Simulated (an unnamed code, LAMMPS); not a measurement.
# Site preference of P in place of Si in glassy 64SiO2-25B2O3-6MgO-6Na2O (mol %) (124 atoms), part 2 of 3

Aim: make P in place of Si at several sites of glassy 64SiO2-25B2O3-6MgO-6Na2O (mol %) (124 atoms), relax each, and compare their energies.

unnamed code; Kohn-Sham DFT, PBE, PAW (set soft_2), plane waves.

The cell: 23 Si, 18 B, 2 Mg, 4 Na and 77 O. The quench rate of 50 K/ps is many orders above laboratory rates. The starting topology of bonds comes from the classical model. Sampling is at Γ alone, for a cell whose shortest periodic width is 12 Å.

So far. Step 2 (Single point at the start): The r.m.s. force at the start is 0.75 eV/Å. Step 3 (Relaxation): The relaxation converged after 22 steps, 6.34 eV below its start, with a largest force component of 0.044 eV/Å.

### 5. P on a site of Si, site Si6

The site has 4 bonded neighbours (O4) at 1.64 Å on average, by cutoffs that count no bonds between two metal atoms or like ions. The change is made in the relaxed cell and the atoms are relaxed again, with spin allowed.

input.yaml

```yaml
crystal:
  lattice:
    - [11.6129, 0.0, 0.0]
    - [0.0, 11.6129, 0.0]
    - [0.0, 0.0, 11.6129]
  atoms:
    [... atom lines 1 to 2 left out ...]
    - { symbol: Si, position: [0.88583, 0.43841, 0.20226] }
    - { symbol: Si, position: [0.01516, 0.69892, 0.04083] }
    - { symbol: Si, position: [0.43054, 0.7219, 0.45785] }
    - { symbol: P, position: [0.67109, 0.83357, 0.88095], spin: 0.6 }
    - { symbol: Si, position: [0.4971, 0.69518, 0.77883] }
    - { symbol: Si, position: [0.09172, 0.50984, 0.58227] }
    - { symbol: Si, position: [0.33356, 0.40993, 0.86274] }
    [... atom lines 10 to 124 left out ...]
magnetization:
  spin_polarized: true
kpoints:
  mp_grid: { grid: [1, 1, 1] }
hamiltonian:
  xc: pbe
scf:
  occupations: { method: fermi_dirac, width: 0.025 }
  lower_state_search: "off"
output:
  forces: true
  eigenvalues: true
relax:
  f_tol: 0.05
  max_steps: 90
```

On the command line:

```console
dft run input.yaml --threads 4 --pin off --max-ram 8192MiB --backend cpu --events-out ev --progress --plain --runs-dir out
```

Numbers of over 12 decimals in the logs are rounded to 6 here.

Output:

```text
[...]
Crystal: 124 atoms, lattice volume = 1566.109 Å³
Basis set: ecut = 420 eV, 30647 PW (Γ), exchange–correlation on 160×160×160 points (8 copies of the dense FFT grid, shifted against one another)
Bands: 458, of which v1, the nominal top of the filled ones, is band 333 counted from 1 (332 counted from 0)
Symmetry: 1 space group operations
[...]
k-points: 1
[...]
Starting moments: Σ|m| = 3 μB on 5 of 124 sites
[...]
SCF iter   1: F=—  HF=-71218.857135 eV  |F-HF|=—  |Δ(HF+E_count)|=         —  Δρ=5.94e-2 (↑5.78e-2 ↓5.94e-2)  dr2=2.14e2  dr2_m=1.20e0  M=0.029 μB ∫|m|=0.392 μB  β_m=0.30  ethr=3.10e-3  ⟨swp⟩=6.5  Hψ=4215  notcnv=0  defer=121
[...]
spin=Collinear: Kerker preconditioning applied to the charge; magnetization (m = ρ↑ − ρ↓) channel mixes plain (no charge-response kernel on spin).
SCF iter   2: F=—  HF=-71179.134698 eV  |F-HF|=—  |Δ(HF+E_count)|=    3.97e1  Δρ=3.40e-2 (↑3.34e-2 ↓3.40e-2)  dr2=8.94e1  dr2_m=6.28e-1  M=0.070 μB ∫|m|=0.341 μB  β_m=0.30  ethr=3.10e-3  ⟨swp⟩=3.0  Hψ=1723  notcnv=0  defer=236
SCF iter   3: F=—  HF=-71160.731414 eV  |F-HF|=—  |Δ(HF+E_count)|=    1.84e1  Δρ=1.74e-2 (↑1.74e-2 ↓1.67e-2)  dr2=3.01e1  dr2_m=3.32e-1  M=0.140 μB ∫|m|=0.376 μB  β_m=0.30  ethr=3.10e-3  ⟨swp⟩=7.5  Hψ=1918  notcnv=0  defer=235
[...]
SCF iter   7: F=—  HF=-71152.570438 eV  |F-HF|=—  |Δ(HF+E_count)|=   2.43e-1  Δρ=3.44e-3 (↑3.44e-3 ↓3.25e-3)  dr2=2.36e0  dr2_m=1.93e-2  M=0.755 μB ∫|m|=0.785 μB  β_m=0.30  ethr=4.80e-4  ⟨swp⟩=3.0  Hψ=741  notcnv=0  defer=240
[...]
spin-set hold released at iteration 7 (site moments contracting): the magnetisation degrees of freedom join the quasi-Newton model from the next iteration; the mixer history was flushed
SCF iter   8: F=—  HF=-71152.554458 eV  |F-HF|=—  |Δ(HF+E_count)|=   1.60e-2  Δρ=2.62e-3 (↑2.62e-3 ↓2.49e-3)  dr2=2.09e0  dr2_m=1.13e-2  M=0.801 μB ∫|m|=0.827 μB  β_m=0.65  ethr=3.55e-4  ⟨swp⟩=3.5  Hψ=876  notcnv=0  defer=240
[...]
SCF iter  11: F=—  HF=-71152.033392 eV  |F-HF|=—  |Δ(HF+E_count)|=   1.43e-1  Δρ=1.15e-3 (↑1.15e-3 ↓9.97e-4)  dr2=2.67e-1  dr2_m=1.18e-3  M=0.788 μB ∫|m|=0.834 μB  β_m=0.85  ethr=1.02e-4  ⟨swp⟩=6.0  Hψ=1202  notcnv=0  defer=235
[...]
spin=Collinear: Resta preconditioning applied to the charge; magnetization (m = ρ↑ − ρ↓) channel mixes plain (no charge-response kernel on spin).
SCF iter  12: F=—  HF=-71151.961457 eV  |F-HF|=—  |Δ(HF+E_count)|=   7.19e-2  Δρ=1.61e-3 (↑1.61e-3 ↓7.23e-4)  dr2=7.74e-2  dr2_m=1.04e-2  M=0.850 μB ∫|m|=0.884 μB  β_m=0.85  ethr=4.02e-5  ⟨swp⟩=5.5  Hψ=1591  notcnv=0  defer=232
SCF iter  13: F=—  HF=-71151.961566 eV  |F-HF|=—  |Δ(HF+E_count)|=   1.09e-4  Δρ=5.85e-4 (↑5.85e-4 ↓5.03e-4)  dr2=2.85e-2  dr2_m=9.31e-5  M=0.856 μB ∫|m|=0.898 μB  β_m=0.76  ethr=1.16e-5  ⟨swp⟩=5.5  Hψ=1397  notcnv=0  defer=232
[...]
SCF iter  17: F=-71151.959284 eV  HF=-71151.959286 eV  |F-HF|=1.97e-6  |Δ(HF+E_count)|=   1.67e-5  Δρ=1.25e-5 (↑1.25e-5 ↓1.21e-5)  dr2=7.76e-6  dr2_m=4.77e-7  M=0.916 μB ∫|m|=0.964 μB  β_m=0.71  ethr=7.97e-9  ⟨swp⟩=5.0  Hψ=3878  notcnv=0
SCF iter  18: F=-71151.959287 eV  HF=-71151.959287 eV  |F-HF|=2.02e-7  |Δ(HF+E_count)|=   1.16e-6  Δρ=5.18e-6 (↑5.18e-6 ↓3.71e-6)  dr2=1.10e-6  dr2_m=8.80e-8  M=0.916 μB ∫|m|=0.964 μB  ethr=1.17e-9  ⟨swp⟩=2.5  Hψ=2853  notcnv=0
SCF 1 converged in 18 iterations: F = -71151.959287 eV  dr2 = 1.10e-6
[...]
relax step   1: F+E_penalty+E_count = -71151.95928704 eV  Δ(F+E_penalty+E_count) = +0.000e0 eV  max|allowed force component| = 1.806e0 eV/Å  Δτ_max = 0.0000 Å  (18 SCF iters, dr2 threshold 6.25e-5 eV, accepted)
[... from here on, the SCF cycles and remarks between the steps are left out ...]
relax step   2: F+E_penalty+E_count = -71152.18717339 eV  Δ(F+E_penalty+E_count) = -2.279e-1 eV  max|allowed force component| = 1.537e0 eV/Å  Δτ_max = 0.0512 Å  (6 SCF iters, dr2 threshold 1.00e-4 eV, accepted)
relax step   3: F+E_penalty+E_count = -71152.31716886 eV  Δ(F+E_penalty+E_count) = -1.300e-1 eV  max|allowed force component| = 2.429e0 eV/Å  Δτ_max = 0.1964 Å  (8 SCF iters, dr2 threshold 1.00e-4 eV, accepted)
relax step   4: F+E_penalty+E_count = -71152.50076964 eV  Δ(F+E_penalty+E_count) = -1.836e-1 eV  max|allowed force component| = 4.611e-1 eV/Å  Δτ_max = 0.0858 Å  (6 SCF iters, dr2 threshold 1.00e-4 eV, accepted)
relax step   5: F+E_penalty+E_count = -71152.55698837 eV  Δ(F+E_penalty+E_count) = -5.622e-2 eV  max|allowed force component| = 6.838e-1 eV/Å  Δτ_max = 0.0386 Å  (7 SCF iters, dr2 threshold 1.33e-5 eV, accepted)
relax step   6: F+E_penalty+E_count = -71152.66311610 eV  Δ(F+E_penalty+E_count) = -1.061e-1 eV  max|allowed force component| = 1.008e0 eV/Å  Δτ_max = 0.0444 Å  (7 SCF iters, dr2 threshold 2.92e-5 eV, accepted)
relax step   7: F+E_penalty+E_count = -71152.80455534 eV  Δ(F+E_penalty+E_count) = -1.414e-1 eV  max|allowed force component| = 9.119e-1 eV/Å  Δτ_max = 0.0512 Å  (5 SCF iters, dr2 threshold 1.00e-4 eV, accepted)
relax step   8: F+E_penalty+E_count = -71152.63203523 eV  Δ(F+E_penalty+E_count) = +1.725e-1 eV  max|allowed force component| = 1.968e0 eV/Å  Δτ_max = 0.1953 Å  (7 SCF iters, dr2 threshold 1.00e-4 eV, rejected (line search))
relax step   9: F+E_penalty+E_count = -71152.92579209 eV  Δ(F+E_penalty+E_count) = -1.212e-1 eV  max|allowed force component| = 2.594e-1 eV/Å  Δτ_max = 0.0782 Å  (10 SCF iters, accepted)
relax step  10: F+E_penalty+E_count = -71152.96574976 eV  Δ(F+E_penalty+E_count) = -3.996e-2 eV  max|allowed force component| = 3.490e-1 eV/Å  Δτ_max = 0.1000 Å  (7 SCF iters, dr2 threshold 5.44e-6 eV, accepted)
relax step  11: F+E_penalty+E_count = -71153.00313394 eV  Δ(F+E_penalty+E_count) = -3.738e-2 eV  max|allowed force component| = 4.086e-1 eV/Å  Δτ_max = 0.0500 Å  (6 SCF iters, dr2 threshold 9.85e-6 eV, accepted)
relax step  12: F+E_penalty+E_count = -71153.07966361 eV  Δ(F+E_penalty+E_count) = -7.653e-2 eV  max|allowed force component| = 5.764e-1 eV/Å  Δτ_max = 0.1947 Å  (7 SCF iters, dr2 threshold 1.00e-4 eV, accepted)
relax step  13: F+E_penalty+E_count = -71153.13189598 eV  Δ(F+E_penalty+E_count) = -5.223e-2 eV  max|allowed force component| = 2.592e-1 eV/Å  Δτ_max = 0.0491 Å  (5 SCF iters, dr2 threshold 1.00e-4 eV, accepted)
relax step  14: F+E_penalty+E_count = -71153.17922057 eV  Δ(F+E_penalty+E_count) = -4.732e-2 eV  max|allowed force component| = 3.052e-1 eV/Å  Δτ_max = 0.1135 Å  (7 SCF iters, dr2 threshold 1.36e-5 eV, accepted)
relax step  15: F+E_penalty+E_count = -71153.19567879 eV  Δ(F+E_penalty+E_count) = -1.646e-2 eV  max|allowed force component| = 2.284e-1 eV/Å  Δτ_max = 0.0453 Å  (6 SCF iters, dr2 threshold 1.88e-5 eV, accepted)
relax step  16: F+E_penalty+E_count = -71153.19676358 eV  Δ(F+E_penalty+E_count) = -1.085e-3 eV  max|allowed force component| = 4.596e-1 eV/Å  Δτ_max = 0.2000 Å  (7 SCF iters, dr2 threshold 2.92e-5 eV, accepted)
relax step  17: F+E_penalty+E_count = -71153.22981744 eV  Δ(F+E_penalty+E_count) = -3.305e-2 eV  max|allowed force component| = 1.090e-1 eV/Å  Δτ_max = 0.0798 Å  (5 SCF iters, dr2 threshold 1.00e-4 eV, accepted)
relax step  18: F+E_penalty+E_count = -71153.23550897 eV  Δ(F+E_penalty+E_count) = -5.692e-3 eV  max|allowed force component| = 1.341e-1 eV/Å  Δτ_max = 0.0855 Å  (9 SCF iters, accepted)
relax step  19: F+E_penalty+E_count = -71153.24291729 eV  Δ(F+E_penalty+E_count) = -7.408e-3 eV  max|allowed force component| = 8.848e-2 eV/Å  Δτ_max = 0.0336 Å  (8 SCF iters, accepted)
relax step  20: F+E_penalty+E_count = -71153.24626756 eV  Δ(F+E_penalty+E_count) = -3.350e-3 eV  max|allowed force component| = 1.326e-1 eV/Å  Δτ_max = 0.0483 Å  (6 SCF iters, dr2 threshold 3.41e-6 eV, accepted)
relax step  21: F+E_penalty+E_count = -71153.24814393 eV  Δ(F+E_penalty+E_count) = -1.876e-3 eV  max|allowed force component| = 2.010e-1 eV/Å  Δτ_max = 0.0249 Å  (5 SCF iters, dr2 threshold 7.66e-6 eV, accepted)
relax step  22: F+E_penalty+E_count = -71153.24635971 eV  Δ(F+E_penalty+E_count) = +1.784e-3 eV  max|allowed force component| = 1.311e-1 eV/Å  Δτ_max = 0.0823 Å  (6 SCF iters, dr2 threshold 4.04e-5 eV, rejected (line search))
relax step  23: F+E_penalty+E_count = -71153.25572666 eV  Δ(F+E_penalty+E_count) = -7.583e-3 eV  max|allowed force component| = 5.667e-2 eV/Å  Δτ_max = 0.0393 Å  (9 SCF iters, accepted)
relax step  24: F+E_penalty+E_count = -71153.24829220 eV  Δ(F+E_penalty+E_count) = +7.434e-3 eV  max|allowed force component| = 1.991e-1 eV/Å  Δτ_max = 0.0882 Å  (9 SCF iters, rejected (line search))
relax step  25: F+E_penalty+E_count = -71153.25990795 eV  Δ(F+E_penalty+E_count) = -4.181e-3 eV  max|allowed force component| = 4.761e-2 eV/Å  Δτ_max = 0.0427 Å  (9 SCF iters, accepted)
SCF converged after 9 iterations
Magnetization: 1.0000 μB (333.0000 up, 332.0000 down)
Absolute magnetization: 1.0562 μB (∫|ρ↑−ρ↓|, with the PAW one-centre terms)
[...]
Per-site moments (μB) at R_I (Å): [(4.399932933116056e-5, 0.667916), (-3.146592795526505e-5, 0.674323), (1.3201268568868247e-6, 0.664346), (1.602341808758947e-5, 0.659038), (3.9394359574604876e-5, 0.663830), [...]
Free energy (F): -71153.259908 eV
[...]
Internal energy: -71153.259908 eV  (E = F + TS)
E sigma→0 (E₀):  -71153.259908 eV
Fermi energy:    5.402996 eV
[...]
Σ components = -71153.259908   (vs F -71153.259908, Δ=0.00e0)
--- Forces (eV/Å), atoms counted from 1 ---
  atom   1  Si     0.01121468    -0.00106834    -0.00704100
  atom   2  Si    -0.00187751     0.00301703    -0.00910681
  atom   3  Si    -0.00493631     0.00075867     0.00494242
  atom   4  Si    -0.00280781    -0.00790591    -0.02101437
[...]
atom 124  O      0.00101570    -0.00874770     0.00582722
  max |Σ_I F_I| component: 4.04e-5 eV/Å
--- Band table (eV) ---
[...]
--- Relaxed structure (25 steps of the walk, 22 accepted, 0 SCFs on fresh bases) ---
  F+E_penalty+E_count = -71153.25990795 eV   max|allowed force component| = 4.761e-2 eV/Å
  atoms:
    - { symbol: Si, position: [0.675661, 0.375793, 0.461653] }
    - { symbol: Si, position: [0.086508, 0.847675, 0.866477] }
    - { symbol: Si, position: [0.886401, 0.440604, 0.197635] }
    - { symbol: Si, position: [0.012090, 0.701195, 0.042164] }
[...]
- { symbol: O, position: [0.167331, 0.266708, 0.310710] }
```

Elapsed: 25 min, on 4 threads of Arm Neoverse V1, shared host; peak memory 3.8 GiB; 1.6 h of CPU time.

The relaxation converged after 25 steps, 1.30 eV below its start, with a largest force component of 0.048 eV/Å.

Local excerpt of 10 atoms (numbers count through the whole input) about the P atom, after relaxation; x, y, z are measured from there.

| atom | x | y | z | distance (Å) | bonds | moment (μB) |
| --- | --- | --- | --- | --- | --- | --- |
| P6 | 0.00 | 0.00 | 0.00 | 0.00 | 4 | 0.12 |
| O102 | -1.06 | 0.23 | 1.14 | 1.58 | 3 | 0.03 |
| O48 | 0.88 | -1.22 | 0.62 | 1.63 | 2 | 0.02 |
| O54 | -0.93 | -0.83 | -1.18 | 1.71 | 2 | 0.09 |
| O92 | 1.13 | 1.28 | 0.48 | 1.78 | 3 | 0.12 |
| B41 | 2.03 | -1.78 | 0.04 | 2.70 | 3 | 0.00 |
| B30 | -2.06 | -0.83 | 1.58 | 2.73 | 4 | 0.00 |
| B26 | 2.49 | 1.23 | 0.30 | 2.79 | 3 | 0.00 |
| O62 | 1.53 | 0.03 | -2.39 | 2.84 | 2 | 0.02 |
| O115 | -2.05 | -2.07 | 0.72 | 3.00 | 3 | 0.00 |

The column of bonds counts only the pairs O-Si within 2.08 Å, O-B within 1.83 Å, O-Na within 2.98 Å, O-Mg within 2.43 Å, O-P within 2.11 Å; other neighbours, such as metal atoms beside each other in a compound, aren't counted, and periodic images can show an atom twice.

The largest move is 0.70 Å, by O89.

(Continued in part 3 of 3.)

[Logs are printed without paths, hosts, clocks, repeated set-up lines and the standing remarks that a program may print on its own settings, such as how far it seeks lower states.]

[Hosts, paths, dates, database ids (printed as entryN), source tags and the programs' standing remarks are cut or masked in the printed files.]
